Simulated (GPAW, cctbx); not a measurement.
# Reading charge transfer from structure factors

Sr4Se3O, Pm-3m (no. 221), a = 6.1158 Å, b = 6.1158 Å, c = 6.1158 Å, α = 90.00°, β = 90.00°, γ = 90.00°.

```
atom  mult.    x    y    z
 Sr1      3    0  1/2    0
 Sr2      1  1/2  1/2  1/2
 Se1      3    0  1/2  1/2
  O1      1    0    0    0
```

The cell comes from substitution in a known structure type and wasn't matched to any measured phase.

Absolute values of the static structure factors of the conventional cell from DFT (PBE, GPAW) against free spherical atoms, in electrons:

| hkl | d (Å) | free atoms | crystal |
| --- | --- | --- | --- |
| 010 | 6.116 | 24.75 | 24.64 |
| 011 | 4.324 | 23.77 | 23.58 |
| 111 | 3.531 | 34.98 | 34.06 |
| 020 | 3.058 | 218.24 | 219.52 |
| 021 | 2.735 | 21.83 | 21.61 |
| 121 | 2.497 | 21.38 | 21.15 |
| 022 | 2.162 | 196.80 | 196.74 |
| 122 | 2.039 | 20.32 | 20.16 |
| 030 | 2.039 | 20.32 | 20.22 |
| 031 | 1.934 | 20.03 | 19.94 |

**Question.** Which way does charge move, and which reflections show it best?

Project each element's phase sum on the total phase. |F| rises if density moves to atoms that scatter in phase and falls if it moves to atoms that scatter against it; the rule is for low angles, since changes of shape take over beyond. Where all elements are in phase the terms compete, and the compactness of the donor's and the acceptor's density matters too.

| hkl | Sr in phase | Se in phase | O in phase | change (e) | (%) |
| --- | --- | --- | --- | --- | --- |
| 010 | 0.0 | +1.0 | -1.0 | -0.10 | -0.4 |
| 011 | 0.0 | +1.0 | -1.0 | -0.19 | -0.8 |
| 111 | +4.0 | -3.0 | -1.0 | -0.92 | -2.6 |
| 020 | +4.0 | +3.0 | +1.0 | +1.27 | +0.6 |
| 021 | 0.0 | +1.0 | -1.0 | -0.23 | -1.0 |
| 121 | 0.0 | +1.0 | -1.0 | -0.23 | -1.1 |
| 022 | +4.0 | +3.0 | +1.0 | -0.06 | 0.0 |
| 122 | 0.0 | +1.0 | -1.0 | -0.16 | -0.8 |

Low-angle reflections that set elements apart and change by more than 0.05 e: 010, 011, 111, 021, 121 and 122. The signs fit a gain of density on Se and O and a loss on Sr. The best witness is 111, -2.6 %, where O enters with -1.0. The real-space density agrees: Voronoi charges Sr +0.33, Se -0.29, O -0.43 e. The shortest bond, Sr–Se, has Δρ = +0.03 e/Å³ at its midpoint.

Measured cost of the runs behind these results (Sr4Se3O), on shared hosts:

| program | run | level | atoms | k-mesh | cutoff | hardware | wall time |
| --- | --- | --- | --- | --- | --- | --- | --- |
| GPAW | relaxation | PBE | 8 | 3×3×3 | 900 eV | 4 MPI ranks of Intel Xeon Platinum 8488C (Sapphire Rapids) | 47 s |
| GPAW | SCF and density | PBE | 8 | 3×3×3 | 550 eV | 4 MPI ranks of Intel Xeon Platinum 8488C (Sapphire Rapids) | 15 s |
| cctbx | structure factors | – | – | – | – | 1 thread of Intel Xeon Platinum 8488C (Sapphire Rapids) | 0.29 s |

Each time is that of one step. Some steps read the files of earlier runs, which need not all be listed here.

[Outputs are excerpts: Python notices, other lines and further rows are left out; steps that failed or that the build refused (PBEsol, TPSS) are not shown.]

[Logs are printed without paths, hosts, clocks, repeated set-up lines and the standing remarks that a program may print on its own settings, such as how far it seeks lower states.]
